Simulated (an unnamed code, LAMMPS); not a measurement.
# A frame of liquid Al2O3 from 2500 K, run at 600 K (95 atoms): a short ab initio trajectory, part 2 of 2

How do the atoms of a frame of liquid Al2O3 from 2500 K, run at 600 K (95 atoms) move, and what local order do they keep?

unnamed code; Kohn-Sham DFT, PBE, PAW (set soft_2), plane waves.

The cell: 38 Al and 57 O. The starting topology of bonds comes from the classical model. The cell was made at 2500 K but the dynamics is set to 600 K: the trajectory isn't one at 2500 K. Sampling is at Γ alone, for a cell whose shortest periodic width is 10 Å.

So far, density (g/cm³): step 5 (distances and neighbours late in the run) 2.81.

**6. Single point at the last frame**

The last frame is solved once more, with the analyses that the dynamics left out.

File input.yaml:

```yaml
crystal:
  lattice:
    - [10.4611, 0.0, 0.0]
    - [0.0, 10.4611, 0.0]
    - [0.0, 0.0, 10.4611]
  atoms:
    - { symbol: Al, position: [0.83825, 0.08923, 0.3371] }
    - { symbol: Al, position: [0.59832, 0.75255, 0.64936] }
    - { symbol: Al, position: [0.50581, 0.53059, 0.48151] }
    - { symbol: Al, position: [0.05338, 0.336, 0.30817] }
    - { symbol: Al, position: [0.35493, 0.79227, 0.50037] }
    - { symbol: Al, position: [0.78836, 0.98081, 0.61355] }
    - { symbol: Al, position: [0.06598, 0.4857, 0.61995] }
    - { symbol: Al, position: [0.98862, 0.59829, 0.28211] }
    - { symbol: Al, position: [0.94151, 0.05801, 0.83606] }
    - { symbol: Al, position: [0.56363, 0.45829, 0.76278] }
    - { symbol: Al, position: [0.04105, 0.19723, 0.54233] }
    - { symbol: Al, position: [0.65316, 0.97206, 0.86982] }
    - { symbol: Al, position: [0.09769, 0.94215, 0.47987] }
    - { symbol: Al, position: [0.51049, 0.03117, 0.62489] }
    - { symbol: Al, position: [0.51593, 0.23818, 0.98955] }
    - { symbol: Al, position: [0.15076, 0.88854, 0.99108] }
    - { symbol: Al, position: [0.6755, 0.32405, 0.40065] }
    - { symbol: Al, position: [0.85371, 0.53186, 0.81797] }
    - { symbol: Al, position: [0.81562, 0.30462, 0.66728] }
    - { symbol: Al, position: [0.78683, 0.16601, 0.06139] }
    - { symbol: Al, position: [0.73702, 0.65998, 0.2915] }
    - { symbol: Al, position: [0.40683, 0.3293, 0.26084] }
    - { symbol: Al, position: [0.86874, 0.72379, 0.56406] }
    - { symbol: Al, position: [0.21186, 0.55979, 0.38258] }
    - { symbol: Al, position: [0.37594, 0.87671, 0.79539] }
    - { symbol: Al, position: [0.30406, 0.58421, 0.66328] }
    - { symbol: Al, position: [0.34769, 0.03886, 0.16033] }
    - { symbol: Al, position: [0.26193, 0.10514, 0.86856] }
    - { symbol: Al, position: [0.66353, 0.43655, 0.14018] }
    - { symbol: Al, position: [0.95087, 0.34712, 0.05017] }
    - { symbol: Al, position: [0.03785, 0.07486, 0.19371] }
    - { symbol: Al, position: [0.28486, 0.40998, 0.87338] }
    - { symbol: Al, position: [0.57716, 0.99285, 0.36962] }
    - { symbol: Al, position: [0.94905, 0.65774, 0.0164] }
    - { symbol: Al, position: [0.28718, 0.12702, 0.43683] }
    - { symbol: Al, position: [0.51776, 0.81234, 0.15525] }
    - { symbol: Al, position: [0.65385, 0.68636, 0.94495] }
    - { symbol: Al, position: [0.28024, 0.6057, 0.14223] }
    - { symbol: O, position: [0.17315, 0.9981, 0.13577] }
    - { symbol: O, position: [0.21794, 0.25836, 0.85008] }
    - { symbol: O, position: [0.07228, 0.75192, 0.00433] }
    - { symbol: O, position: [0.68235, 0.18009, 0.30322] }
    - { symbol: O, position: [0.58933, 0.61931, 0.80342] }
    - { symbol: O, position: [0.99554, 0.00974, 0.36187] }
    - { symbol: O, position: [0.36645, 0.03636, 0.73793] }
    - { symbol: O, position: [0.38888, 0.12842, 0.01615] }
    - { symbol: O, position: [0.15055, 0.65245, 0.25892] }
    - { symbol: O, position: [0.61094, 0.57656, 0.06891] }
    - { symbol: O, position: [0.18013, 0.2632, 0.41439] }
    - { symbol: O, position: [0.16296, 0.07183, 0.56569] }
    - { symbol: O, position: [0.70467, 0.33785, 0.55931] }
    - { symbol: O, position: [0.7413, 0.98726, 0.44974] }
    - { symbol: O, position: [0.50843, 0.86964, 0.51947] }
    - { symbol: O, position: [0.96068, 0.49198, 0.94552] }
    - { symbol: O, position: [0.47352, 0.36742, 0.87138] }
    - { symbol: O, position: [0.50145, 0.97287, 0.22199] }
    - { symbol: O, position: [0.29695, 0.91809, 0.94347] }
    - { symbol: O, position: [0.63824, 0.12892, 0.96964] }
    - { symbol: O, position: [0.44949, 0.08704, 0.4811] }
    - { symbol: O, position: [0.85055, 0.0686, 0.16682] }
    - { symbol: O, position: [0.38074, 0.73983, 0.13683] }
    - { symbol: O, position: [0.62347, 0.63984, 0.52807] }
    - { symbol: O, position: [0.74531, 0.40079, 0.7912] }
    - { symbol: O, position: [0.97063, 0.86523, 0.58401] }
    - { symbol: O, position: [0.27854, 0.52136, 0.99448] }
    - { symbol: O, position: [0.65403, 0.06639, 0.69801] }
    - { symbol: O, position: [0.77874, 0.32505, 0.10844] }
    - { symbol: O, position: [0.92125, 0.24117, 0.41153] }
    - { symbol: O, position: [0.81994, 0.6738, 0.90023] }
    - { symbol: O, position: [0.50717, 0.38211, 0.40514] }
    - { symbol: O, position: [0.98615, 0.32874, 0.63607] }
    - { symbol: O, position: [0.30059, 0.46321, 0.2582] }
    - { symbol: O, position: [0.91779, 0.19592, 0.95325] }
    - { symbol: O, position: [0.24888, 0.89199, 0.418] }
    - { symbol: O, position: [0.05926, 0.236, 0.16819] }
    - { symbol: O, position: [0.05213, 0.47094, 0.41653] }
    - { symbol: O, position: [0.75322, 0.81892, 0.65315] }
    - { symbol: O, position: [0.52544, 0.32476, 0.13885] }
    [... 11 atom lines left out ...]
    - { symbol: O, position: [0.3519, 0.15659, 0.276] }
    - { symbol: O, position: [0.37203, 0.64172, 0.42814] }
    - { symbol: O, position: [0.81981, 0.95727, 0.88522] }
    - { symbol: O, position: [0.99878, 0.44627, 0.17912] }
    - { symbol: O, position: [0.63414, 0.78864, 0.27531] }
    - { symbol: O, position: [0.18785, 0.50288, 0.76522] }
kpoints:
  mp_grid: { grid: [1, 1, 1] }
hamiltonian:
  xc: pbe
scf:
  occupations: { method: fermi_dirac, width: 0.025 }
output:
  forces: true
  stress: true
  populations: true
  dos:
    method: { smearing: { sigma: 0.08 } }
    de: 0.1
    projected: { site_lists: { Al: [Al], O: [O] } }
  eigenvalues: true
  write_density: true
  write_potential: true
  volumetric_format: npy
  elf: true
```

On the command line:

```
$ dft run input.yaml --threads 4 --pin off --max-ram 8192MiB --backend cpu --events-out ev --progress --plain --runs-dir out
```

Wall time 16 s (4 threads of Arm Neoverse V1, shared host); peak memory 1.3 GiB.

The run gave:

```yaml
free_energy: -52882.8486 eV
free_energy_per_atom: -556.6616 eV/atom
scf_cycles: 9
pressure: -2.202 GPa
r_m_s_force_component: 1.045 eV/Å
longest_force: 4.82 eV/Å
fermi_energy: 5.889 eV
spacing_of_highest_filled_and_lowest_empty_level: 2.475 eV
spilling_of_the_projection: 0.008648
```

Neighbours are counted within 2.49 Å (O-Al), the cutoffs taken from the dynamics.

Length of the force by element and coordination:

| element | coordination | atoms | mean length of the force (eV/Å) | spread | least | most |
| --- | --- | --- | --- | --- | --- | --- |
| Al | all | 38 | 1.69 | 0.780 | 0.174 | 3.75 |
| Al | 4 | 25 | 1.80 | 0.851 | 0.174 | 3.75 |
| Al | 5 | 12 | 1.53 | 0.564 | 0.782 | 2.55 |
| Al | 6 | 1 | 0.919 | 0 | 0.919 | 0.919 |
| O | all | 57 | 1.53 | 0.896 | 0.360 | 4.82 |
| O | 2 | 9 | 1.34 | 0.566 | 0.890 | 2.83 |
| O | 3 | 44 | 1.55 | 0.960 | 0.360 | 4.82 |
| O | 4 | 4 | 1.71 | 0.677 | 1.04 | 2.84 |

Löwdin charges by element and coordination (they lack the spilled electrons, 0.042 e an atom on average):

| element | coordination | atoms | mean charge (e) | spread | least | most |
| --- | --- | --- | --- | --- | --- | --- |
| Al | all | 38 | 1.34 | 0.0326 | 1.28 | 1.41 |
| Al | 4 | 25 | 1.36 | 0.0266 | 1.31 | 1.41 |
| Al | 5 | 12 | 1.31 | 0.023 | 1.28 | 1.35 |
| Al | 6 | 1 | 1.34 | 0 | 1.34 | 1.34 |
| O | all | 57 | -0.827 | 0.0223 | -0.876 | -0.761 |
| O | 2 | 9 | -0.856 | 0.0205 | -0.876 | -0.818 |
| O | 3 | 44 | -0.825 | 0.0138 | -0.848 | -0.788 |
| O | 4 | 4 | -0.784 | 0.0187 | -0.813 | -0.761 |

States in the cell by windows of 1 eV, zero at the Fermi level; the larger projections on atomic orbitals stand beside the total:

| from (eV) | to (eV) | total | O p | Al p | Al s |
| --- | --- | --- | --- | --- | --- |
| -10 | -9 | 0.0 | 0.0 | 0.0 | 0.0 |
| -9 | -8 | 12.3 | 9.0 | 0.9 | 2.1 |
| -8 | -7 | 33.4 | 25.0 | 2.8 | 4.7 |
| -7 | -6 | 44.8 | 34.8 | 5.6 | 3.0 |
| -6 | -5 | 55.5 | 45.8 | 6.7 | 1.5 |
| -5 | -4 | 63.9 | 56.3 | 5.3 | 0.8 |
| -4 | -3 | 64.9 | 60.1 | 2.9 | 0.4 |
| -3 | -2 | 53.7 | 51.0 | 1.5 | 0.2 |
| -2 | -1 | 13.4 | 12.8 | 0.4 | 0.0 |
| -1 | 1 | 0.0 | 0.0 | 0.0 | 0.0 |
| 1 | 2 | 2.0 | 0.1 | 0.1 | 1.2 |
| 2 | 3 | 2.0 | 0.4 | 0.6 | 0.6 |
| 3 | 4 | 13.7 | 2.5 | 5.4 | 3.0 |
| 4 | 5 | 23.0 | 3.9 | 10.2 | 4.7 |

The curve was stored every 0.10 eV, coarse against its broadening of 0.08 eV, so these counts are rough.

Between -21 and -10 eV lie 114 more states.

The levels nearest the highest filled one (over half full), pooled over k-points and spins:

| level less the highest filled one (eV) | occupation |
| --- | --- |
| -0.679 | 2 |
| -0.623 | 2 |
| -0.561 | 2 |
| -0.456 | 2 |
| -0.169 | 2 |
| 0 | 2 |
| 2.47 | 0 |
| 4.15 | 0 |
| 4.40 | 0 |
| 4.48 | 0 |
| 4.68 | 0 |
| 4.78 | 0 |

Electrostatic potential energy in the ab plane at fractional z = 0.155, with atoms of Al and O within 0.2 Å of it. With pseudopotentials it is smooth inside the atoms' cores, unlike the true potential.

Values in eV, 13 rows by 16 columns, each cell a mean:
```
  4   5 -12  -9   2  -6  -2   2   2   9  11  11  11  11  10   7
  9   9   9  10   9   8   6  -4  -6  -1   9  11  11  11  11  10
 11  11  10  10  11   2 -10  -8  -1  -7   8  11  11  11  11  11
  9  11  10   7   4 -15 -26  -2  -2   3   9   9   9  -2  -7   8
  6   9   7  -5  -6  -7   4  10  10  10   9   8   8 -16 -24   3
  7   9   7  -5  -6  -7   5  10  11   9   6   7   8   9   7   7
-11   9  10   7   4   6   9  10   9   0  -6  -6   4  10  10  -6
-18   8  11  11  10   8   7   7   3  -5  -5  -8   2   9   8 -12
  5   8  11  11   9   5   2  -7 -30 -10   0  -1 -17   1   6   3
-18 -22   8  11   9   7   5   4  -6   5   9   8   1   6   7   7
-10 -12   8  10   9   7   7   9  10  10   9   6   0   3   7   7
-10  -8   5   7   0  -7  -5   6  10  11  10   7   0 -22 -10  -3
-11  -9 -21 -17  -7  -4  -9   2   8  11  11  10   6 -18  -8  -2
```
Columns run along a (10.5 Å; values clipped at the 3rd and 97th percentile), rows up along b (10.5 Å). Atoms in or near the plane, at fractional coordinates: Al at (0.35, 0.04), Al at (0.66, 0.44), Al at (0.52, 0.81), Al at (0.28, 0.61), O at (0.85, 0.07), O at (0.38, 0.74), O at (0.06, 0.24), O at (0.53, 0.32), O at (0.87, 0.67).

Valence density in the ab plane at fractional z = 0.155, with atoms of Al and O within 0.2 Å of it. It is the smooth field of the valence electrons, not physical close to the nuclei.

Values in e/Å³, 13 rows by 16 columns, each cell a mean:
```
0.1 0.4 2.2 1.8 0.3 0.1 0.2 0.6 0.8 0.2 0.0 0.0 0.0 0.1 0.1 0.0
0.0 0.0 0.1 0.1 0.1 0.1 0.1 0.2 0.2 0.1 0.1 0.0 0.0 0.0 0.0 0.0
0.0 0.0 0.0 0.0 0.1 1.0 1.9 0.5 0.1 0.2 0.1 0.1 0.0 0.1 0.1 0.0
0.1 0.1 0.1 0.1 0.3 2.4 4.2 0.8 0.1 0.1 0.1 0.1 0.2 1.3 1.8 0.3
0.1 0.1 0.2 0.2 0.1 0.4 0.5 0.1 0.1 0.2 0.2 0.1 0.3 2.7 3.8 0.6
0.2 0.1 0.1 0.1 0.1 0.1 0.1 0.0 0.1 0.4 0.4 0.1 0.1 0.3 0.4 0.2
2.2 0.3 0.0 0.1 0.2 0.2 0.1 0.0 0.1 0.2 0.2 0.1 0.1 0.0 0.2 1.6
2.9 0.4 0.0 0.0 0.1 0.1 0.1 0.2 0.6 0.4 0.1 0.2 0.4 0.2 0.3 2.2
0.5 0.3 0.1 0.0 0.0 0.0 0.2 1.4 4.9 1.7 0.2 0.7 2.3 0.9 0.2 0.3
3.0 3.7 0.4 0.0 0.0 0.0 0.1 0.5 1.6 0.6 0.1 0.3 0.8 0.4 0.1 0.3
1.7 2.1 0.3 0.0 0.1 0.1 0.1 0.1 0.1 0.0 0.0 0.1 0.2 0.3 0.2 0.2
0.2 0.2 0.3 0.2 0.1 0.1 0.1 0.1 0.0 0.0 0.0 0.1 0.6 3.5 1.9 0.3
0.1 0.6 3.2 2.5 0.4 0.1 0.1 0.4 0.4 0.1 0.0 0.0 0.5 3.2 1.8 0.3
```
Columns run along a (10.5 Å), rows up along b (10.5 Å). Atoms in or near the plane, at fractional coordinates: Al at (0.35, 0.04), Al at (0.66, 0.44), Al at (0.52, 0.81), Al at (0.28, 0.61), O at (0.85, 0.07), O at (0.38, 0.74), O at (0.06, 0.24), O at (0.53, 0.32), O at (0.87, 0.67).

Mean Löwdin charges: Al +1.34, O -0.83 e (they miss 0.86 % of the electrons, so they add up to more than the cell's charge). The largest share in the top eV of filled states is O p (96 % of the projected weight), and in the lowest eV of empty states Al s (62 % of the projected weight).

The surroundings of O77, picked at random, nearest first, numbered as they follow in the input and with coordinates relative to it.

| atom | x | y | z | distance (Å) | bonds | Löwdin charge (e) | Fx | Fy | Fz (eV/Å) |
| --- | --- | --- | --- | --- | --- | --- | --- | --- | --- |
| O77 | 0.00 | 0.00 | 0.00 | 0.00 | 3 | -0.83 | -0.33 | -0.96 | -0.51 |
| Al2 | -1.62 | -0.69 | -0.04 | 1.76 | 5 | 1.29 | -0.21 | 0.07 | 0.75 |
| Al6 | 0.37 | 1.69 | -0.41 | 1.78 | 5 | 1.28 | 1.38 | 0.41 | 0.69 |
| Al23 | 1.21 | -1.00 | -0.93 | 1.82 | 4 | 1.38 | 1.67 | 0.02 | 1.12 |
| O64 | 2.27 | 0.48 | -0.72 | 2.44 | 3 | -0.81 | 0.75 | 1.01 | -1.18 |
| O81 | -2.18 | 0.49 | 1.35 | 2.61 | 4 | -0.81 | -0.55 | -0.01 | -0.88 |
| O62 | -1.36 | -1.87 | -1.31 | 2.66 | 2 | -0.84 | 0.24 | -1.06 | -0.27 |
| O52 | -0.12 | 1.76 | -2.13 | 2.76 | 3 | -0.80 | -0.35 | 0.84 | -0.75 |

The column of bonds counts only the pairs O-Al within 2.49 Å; other neighbours, such as metal atoms beside each other in a compound, aren't counted, and periodic images can show an atom twice.

**7. Outcome**

```json
{
 "mean temperature, second half": "713.8 K",
 "temperature swing, second half": "50.6 K",
 "free energy per atom": "-556.6616 eV/atom",
 "pressure": "-2.202 GPa",
 "r.m.s. force component": "1.045 eV/Å",
 "gap (highest filled to lowest empty level)": "2.475 eV",
 "wall time of the 3 DFT runs": "44 min"
}
```

In words: Over the second half of 400 fs the temperature averages 714 K with swings of 51 K r.m.s. The mean temperature of 714 K lies well off the 600 K of the input, so the thermostat hasn't yet brought the run to equilibrium. The count of bonds goes from 159 in the first frame to 166 in the last, by one set of cutoffs: 6 pairs passed out of them and 13 came within. The run spans 0.40 ps, too short for its means to be equilibrium values. Counting bonds as in the table, 66 % of Al atoms have 4 and 77 % of O atoms have 3 bonded neighbours. 16 % of the oxygens bridge two formers (Al) and 0 % are non-bridging; 77 % join three; 7 % join four.

Between filled and empty levels lie 2.47 eV (at Γ alone); a semilocal functional tends to put such gaps too low. In a disordered cell it changes from sample to sample and from frame to frame.

What to keep in mind: The starting topology of bonds comes from the classical model; in DFT 6 of its 159 bonded pairs passed out of the cutoffs and 13 came within them. The pressure of -2.2 GPa is that of one thermal frame at a volume set beforehand, without the kinetic term.

[Logs are printed without paths, hosts, clocks, repeated set-up lines and the standing remarks that a program may print on its own settings, such as how far it seeks lower states.]

[Hosts, paths, dates, database ids (printed as entryN), source tags and the programs' standing remarks are cut or masked in the printed files.]
